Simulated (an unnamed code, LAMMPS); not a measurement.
# A frame of liquid ZrO2 from 3073 K (126 atoms): geometry optimisation, part 2 of 3

Wanted: the relaxed structure of a frame of liquid ZrO2 from 3073 K (126 atoms) and its electronic structure.

unnamed code; Kohn-Sham DFT, PBE, PAW (set soft_2), plane waves.

The cell: 84 O and 42 Zr. The network of bonds at the start is that of the classical potential that made the cell. Sampling is at Γ alone, for a cell whose shortest periodic width is 12 Å.

So far. Step 3 (Single point at the start): Neighbours are counted within 2.88 Å (O-Zr).

## Step 4: Relaxation

With the cell held, the atoms are moved downhill towards a nearby minimum.

input.yaml reads:

```yaml
crystal:
  lattice:
    - [12.28163, 0.0, 0.0]
    - [0.0, 12.28163, 0.0]
    - [0.0, 0.0, 12.28163]
  atoms:
    [... the 126 atom lines of step 3 ...]
kpoints:
  mp_grid: { grid: [1, 1, 1] }
hamiltonian:
  xc: pbe
scf:
  occupations: { method: gaussian, width: 0.025 }
output:
  forces: true
relax:
  f_tol: 0.05
  max_steps: 200
```

Command:

```sh
$ dft run input.yaml --threads 4 --pin off --max-ram 8192MiB --backend cpu --events-out ev --progress --plain --runs-dir out
```

Numbers of over 12 decimals in the logs are rounded to 6 here.

What it wrote:

```text
[...]
Crystal: 126 atoms, lattice volume = 1852.542 Å³
Basis set: ecut = 420 eV, 36257 PW (Γ), exchange–correlation on 180×180×180 points (8 copies of the dense FFT grid, shifted against one another)
Bands: 630, of which v1, the nominal top of the filled ones, is band 504 counted from 1 (503 counted from 0)
Symmetry: 1 space group operations
[...]
k-points: 1
[...]
SCF iter   1: F=—  HF=-223549.334185 eV  |F-HF|=—  |Δ(HF+E_count)|=         —  Δρ=5.15e-3  dr2=5.01e-1  ethr=1.77e-3  ⟨swp⟩=5.0  Hψ=2311  notcnv=0  defer=81
[...]
SCF iter   8: F=-223549.276886 eV  HF=-223549.276880 eV  |F-HF|=5.56e-6  |Δ(HF+E_count)|=   1.21e-5  Δρ=2.00e-5  dr2=9.58e-6  ethr=6.20e-9  ⟨swp⟩=2.0  Hψ=1857  notcnv=0
SCF 1 converged in 8 iterations: F = -223549.276886 eV  dr2 = 9.58e-6
[...]
relax step   1: F+E_penalty+E_count = -223549.27688590 eV  Δ(F+E_penalty+E_count) = +0.000e0 eV  max|allowed force component| = 6.327e0 eV/Å  Δτ_max = 0.0000 Å  (8 SCF iters, dr2 threshold 6.25e-5 eV, accepted)
[...]
relax step   2: F+E_penalty+E_count = -223566.55312506 eV  Δ(F+E_penalty+E_count) = -1.728e1 eV  max|allowed force component| = 2.317e0 eV/Å  Δτ_max = 0.1946 Å  (8 SCF iters, dr2 threshold 1.00e-4 eV, accepted)
[...]
relax step   3: F+E_penalty+E_count = -223573.62981540 eV  Δ(F+E_penalty+E_count) = -7.077e0 eV  max|allowed force component| = 1.346e0 eV/Å  Δτ_max = 0.1943 Å  (8 SCF iters, dr2 threshold 1.00e-4 eV, accepted)
relax step   4: F+E_penalty+E_count = -223577.21502638 eV  Δ(F+E_penalty+E_count) = -3.585e0 eV  max|allowed force component| = 1.160e0 eV/Å  Δτ_max = 0.1974 Å  (7 SCF iters, dr2 threshold 1.00e-4 eV, accepted)
relax step   5: F+E_penalty+E_count = -223579.22889724 eV  Δ(F+E_penalty+E_count) = -2.014e0 eV  max|allowed force component| = 5.654e-1 eV/Å  Δτ_max = 0.1961 Å  (7 SCF iters, dr2 threshold 1.00e-4 eV, accepted)
relax step   6: F+E_penalty+E_count = -223580.33552571 eV  Δ(F+E_penalty+E_count) = -1.107e0 eV  max|allowed force component| = 4.268e-1 eV/Å  Δτ_max = 0.2000 Å  (7 SCF iters, dr2 threshold 7.60e-5 eV, accepted)
relax step   7: F+E_penalty+E_count = -223581.24021929 eV  Δ(F+E_penalty+E_count) = -9.047e-1 eV  max|allowed force component| = 4.026e-1 eV/Å  Δτ_max = 0.2000 Å  (7 SCF iters, dr2 threshold 4.33e-5 eV, accepted)
relax step   8: F+E_penalty+E_count = -223582.03864790 eV  Δ(F+E_penalty+E_count) = -7.984e-1 eV  max|allowed force component| = 4.079e-1 eV/Å  Δτ_max = 0.2000 Å  (7 SCF iters, dr2 threshold 9.24e-5 eV, accepted)
relax step   9: F+E_penalty+E_count = -223582.38988578 eV  Δ(F+E_penalty+E_count) = -3.512e-1 eV  max|allowed force component| = 7.355e-1 eV/Å  Δτ_max = 0.1923 Å  (7 SCF iters, dr2 threshold 1.00e-4 eV, accepted)
relax step  10: F+E_penalty+E_count = -223582.81477188 eV  Δ(F+E_penalty+E_count) = -4.249e-1 eV  max|allowed force component| = 4.048e-1 eV/Å  Δτ_max = 0.2000 Å  (7 SCF iters, dr2 threshold 1.00e-4 eV, accepted)
relax step  11: F+E_penalty+E_count = -223582.98077845 eV  Δ(F+E_penalty+E_count) = -1.660e-1 eV  max|allowed force component| = 4.946e-1 eV/Å  Δτ_max = 0.1955 Å  (7 SCF iters, dr2 threshold 4.97e-5 eV, accepted)
relax step  12: F+E_penalty+E_count = -223583.21807192 eV  Δ(F+E_penalty+E_count) = -2.373e-1 eV  max|allowed force component| = 1.384e-1 eV/Å  Δτ_max = 0.2000 Å  (7 SCF iters, dr2 threshold 7.41e-5 eV, accepted)
relax step  13: F+E_penalty+E_count = -223583.26195261 eV  Δ(F+E_penalty+E_count) = -4.388e-2 eV  max|allowed force component| = 1.742e-1 eV/Å  Δτ_max = 0.2000 Å  (10 SCF iters, accepted)
relax step  14: F+E_penalty+E_count = -223583.28127391 eV  Δ(F+E_penalty+E_count) = -1.932e-2 eV  max|allowed force component| = 1.271e-1 eV/Å  Δτ_max = 0.0235 Å  (9 SCF iters, accepted)
relax step  15: F+E_penalty+E_count = -223583.29198118 eV  Δ(F+E_penalty+E_count) = -1.071e-2 eV  max|allowed force component| = 3.138e-1 eV/Å  Δτ_max = 0.2000 Å  (7 SCF iters, dr2 threshold 8.59e-6 eV, accepted)
relax step  16: F+E_penalty+E_count = -223583.34195047 eV  Δ(F+E_penalty+E_count) = -4.997e-2 eV  max|allowed force component| = 1.144e-1 eV/Å  Δτ_max = 0.2000 Å  (6 SCF iters, dr2 threshold 5.24e-5 eV, accepted)
relax step  17: F+E_penalty+E_count = -223583.33833291 eV  Δ(F+E_penalty+E_count) = +3.618e-3 eV  max|allowed force component| = 1.771e-1 eV/Å  Δτ_max = 0.2000 Å  (10 SCF iters, rejected (line search))
relax step  18: F+E_penalty+E_count = -223583.36226044 eV  Δ(F+E_penalty+E_count) = -2.031e-2 eV  max|allowed force component| = 6.728e-2 eV/Å  Δτ_max = 0.0981 Å  (10 SCF iters, accepted)
relax step  19: F+E_penalty+E_count = -223583.36977824 eV  Δ(F+E_penalty+E_count) = -7.518e-3 eV  max|allowed force component| = 8.427e-2 eV/Å  Δτ_max = 0.1000 Å  (9 SCF iters, accepted)
[...]
relax step  20: F+E_penalty+E_count = -223583.37538595 eV  Δ(F+E_penalty+E_count) = -5.608e-3 eV  max|allowed force component| = 4.110e-2 eV/Å  Δτ_max = 0.0409 Å  (9 SCF iters, accepted)
SCF converged after 9 iterations
Free energy (F): -223583.375386 eV
[...]
Internal energy: -223583.375386 eV  (E = F + TS)
E sigma→0 (E₀):  -223583.375386 eV
Fermi energy:    9.010726 eV
[...]
--- Forces (eV/Å), atoms counted from 1 ---
  atom   1  O      0.00459048     0.00461569     0.00128894
  atom   2  O     -0.01267227     0.01476440     0.01594258
  atom   3  O     -0.00742795     0.00629882    -0.00036646
  atom   4  O     -0.00175910    -0.00173936    -0.00283295
  atom   5  O     -0.00723705     0.01703394     0.00650161
  atom   6  O     -0.00157745    -0.00223151     0.01103252
  atom   7  O     -0.00759107     0.00094288    -0.00859925
  atom   8  O     -0.00947400     0.00395373     0.01423304
  atom   9  O     -0.01017859    -0.00316049     0.00809054
  atom  10  O      0.00457557     0.00018083     0.01017378
  atom  11  O      0.01194183     0.01245181     0.01164065
  atom  12  O     -0.00595852     0.01013884    -0.00057299
  atom  13  O     -0.00037232     0.00820664    -0.02101435
  atom  14  O      0.00620539    -0.00027099     0.00363953
[...]
atom 125  Zr     0.01088794    -0.00492188    -0.00233081
  atom 126  Zr     0.00043371    -0.00294822    -0.01468261
  max |Σ_I F_I| component: 5.35e-5 eV/Å
--- Relaxed structure (20 steps of the walk, 19 accepted, 0 SCFs on fresh bases) ---
  F+E_penalty+E_count = -223583.37538595 eV   max|allowed force component| = 4.110e-2 eV/Å
  atoms:
    - { symbol: O, position: [0.025535, 0.485356, 0.801960] }
    - { symbol: O, position: [0.725769, 0.494039, 0.958530] }
    - { symbol: O, position: [0.401106, 0.375000, 0.648318] }
    - { symbol: O, position: [0.838004, 0.727665, 0.535943] }
[...]
- { symbol: Zr, position: [0.930252, 0.116544, 0.989549] }
```

The job ended after 19 min (4 threads of Arm Neoverse N1, shared host; peak memory 3.1 GiB).

The steps of the relaxation:

```
step  energy less that of the first step (eV)  largest force component (eV/Å)
   1                                   0.0000                          6.3266
   2                                 -17.2762                          2.3174
   3                                 -24.3529                          1.3464
   4                                 -27.9381                          1.1598
   5                                 -29.9520                          0.5654
   6                                 -31.0586                          0.4268
   7                                 -31.9633                          0.4026
   8                                 -32.7618                          0.4079
   9                                 -33.1130                          0.7355
  10                                 -33.5379                          0.4048
  11                                 -33.7039                          0.4946
  12                                 -33.9412                          0.1384
  13                                 -33.9851                          0.1742
  14                                 -34.0044                          0.1271
  15                                 -34.0151                          0.3138
  16                                 -34.0651                          0.1144
  17                                 -34.0614                          0.1771
  18                                 -34.0854                          0.0673
  19                                 -34.0929                          0.0843
  20                                 -34.0985                          0.0411
```

Relaxation step 17 was tried and not accepted.

The atoms that moved most (Å):

```
 atom      dx      dy      dz  length
Zr103  -0.476   0.761   0.433   0.997
  O33  -0.661   0.049   0.728   0.984
  O39  -0.095   0.640  -0.717   0.965
   O9   0.250   0.634  -0.651   0.943
  O81  -0.291  -0.672  -0.577   0.932
  O48  -0.218   0.070  -0.897   0.926
  O31   0.028  -0.869  -0.183   0.889
 Zr89  -0.266   0.386  -0.716   0.856
```

The relaxation changed the energy by -271 meV/atom, and atoms moved by 0.49 Å r.m.s., 1.00 Å at most.

## Step 5: Local order after relaxation

Bonds before and after, by the cutoffs listed below:

```
pair  bonds before  bonds after  mean before (Å)  mean after (Å)  spread before (Å)  spread after (Å)
O-Zr           255          250            2.217           2.156              0.209             0.123
```

Density 4.64 g/cm³, 14.70 Å³ an atom.

Pair distribution functions g(r), in bins of 0.2 Å:

```
r (Å)  total   O-O  O-Zr  Zr-Zr
 1.90   0.24  0.00  0.54   0.00
 2.10   3.48  0.00  7.81   0.00
 2.30   1.14  0.00  2.57   0.00
 2.50   0.45  0.68  0.34   0.00
 2.70   1.11  2.45  0.06   0.00
 2.90   1.18  2.50  0.15   0.00
 3.10   0.89  1.67  0.31   0.17
 3.30   0.94  1.11  0.27   2.89
 3.50   0.83  0.78  0.41   2.72
 3.70   0.89  0.95  0.67   1.59
 3.90   1.13  0.75  1.20   2.38
 4.10   1.04  0.96  0.98   1.55
 4.30   0.93  0.88  1.12   0.36
 4.50   0.88  0.47  1.45   0.20
 4.70   1.00  0.64  1.52   0.30
 4.90   1.05  0.88  1.34   0.55
 5.10   1.01  1.11  1.00   0.61
 5.30   1.05  1.24  0.96   0.68
 5.50   1.10  1.31  0.96   0.86
 5.70   1.00  1.11  0.93   0.84
 5.90   0.99  1.14  0.77   1.30
```

Bonds by pair of elements; cutoffs follow the first minimum of g(r), held within bounds set by covalent radii, and pairs that aren't listed don't count as bonded:

```
pair A-B  cutoff (Å)  bonds  mean length (Å)  spread (Å)  shortest (Å)  B about A  A about B
    O-Zr        2.82    250             2.16       0.123          1.91       2.98       5.95
```

How many atoms have how many bonded neighbours:

```
element  mean  2   3  4  5   6  7
      O  2.98  9  68  7  0   0  0
     Zr  5.95  0   0  0  7  30  5
```

Bond angles, per cent of each kind in bins of 5°:

```
angle (°)  O-Zr-O  Zr-O-Zr
    60–65     0.3      0.0
    65–70     1.9      0.0
    70–75    12.5      0.0
    75–80    11.7      0.0
    80–85     9.3      0.0
    85–90     8.6      0.8
    90–95     6.9      6.3
   95–100     6.1     11.0
  100–105     5.6     21.2
  105–110     3.7     14.5
  110–115     2.9      5.9
  115–120     2.9      6.7
  120–125     2.9      5.9
  125–130     3.2      6.3
  130–135     2.7      5.9
  135–140     2.9      6.3
  140–145     2.2      3.5
  145–150     3.0      2.0
  150–155     4.0      0.4
  155–160     2.2      0.8
  160–165     2.2      2.0
  165–170     1.0      0.4
  170–175     0.6      0.0
  175–180     0.6      0.4
```

Bond angles (no mean is given where the spread exceeds 20°):

```
  angle  count  mean (°)  spread (°)
 O-Zr-O    625         -           -
Zr-O-Zr    255       115        17.7
```

Bond length by coordination (bonds to H left out):

```
element  coordination  atoms  mean bond length (Å)
      O             2      9                  2.02
      O             3     68                  2.15
      O             4      7                  2.27
     Zr             5      7                  2.10
     Zr             6     30                  2.15
     Zr             7      5                  2.23
```

For some of the pairs, g(r) has its first main peak near 2.9 Å (O-O), 2.1 Å (O-Zr) and 3.4 Å (Zr-Zr). With the cutoffs above, 81 % of O atoms have 3 and 71 % of Zr atoms have 6 bonded neighbours. Bonds at O atoms with 2 neighbours average 2.02 Å, against 2.27 Å at those with 4.

(Part 2 of 3 ends here.)

[Logs are printed without paths, hosts, clocks, repeated set-up lines and the standing remarks that a program may print on its own settings, such as how far it seeks lower states.]

[Hosts, paths, dates, database ids (printed as entryN), source tags and the programs' standing remarks are cut or masked in the printed files.]
